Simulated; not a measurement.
Rows from a G0W0 calculation on SnS (puckered monolayer (GeS type)) (G0W0 on PBE, plane waves, PAW; PAW set soft_1; 4×4×1 mesh, 618 empty bands, screening to 66 eV, PAW set soft_1 files), in eV. Spin-orbit coupling is left out.

```
row  k  band   start       Σx  Σc at the solution      Vxc
  A  Γ    c2  -1.236   -6.184              -3.745  -10.354
  B  Γ    v2  -6.328  -16.725               2.331  -13.872
  C  Γ    c1  -2.922   -5.417              -2.914   -8.707
  D  Γ    v1  -4.806  -17.145               1.559  -15.111
```

**Question.** Work out each quasiparticle level and how far it moved.

The quasiparticle equation reads E = start + Σx + Σc(E) − Vxc.

```
row  E (eV)  shift (eV)
  A  -0.811      +0.425
  B  -6.849      −0.521
  C  -2.547      +0.375
  D  -5.281      −0.475
```

The gap over the computed points goes from 1.88 eV to 2.73 eV.

Limits: not at the basis limit; coarse mesh for a sheet; no spin-orbit coupling.

Measured cost: 23 s on 1 × NVIDIA H100 80GB HBM3 (shared by up to 6 runs) with 3 threads of AMD EPYC 7R13 (Zen 3), shared host (G0W0, PBE, SnS, 4 atoms, k-mesh 4×4×1, cutoff 420 eV, 618 empty bands, screening cutoff 66 eV, contour deformation).

[Paths, hosts, dates, memory and timing lines, banners, echoed tables and standing remarks are left out of the program output.]

[Logs are printed without paths, hosts, clocks, repeated set-up lines and the standing remarks that a program may print on its own settings, such as how far it seeks lower states.]

[Runs of the session that timed out or met a known fault of the program may be left out.]

[Cells called generated may have been cut or substituted from an entry of the Crystallography Open Database or the Materials Project.]

[Hosts, paths, dates, database ids (printed as entryN), source tags and the programs' standing remarks are cut or masked in the printed files.]
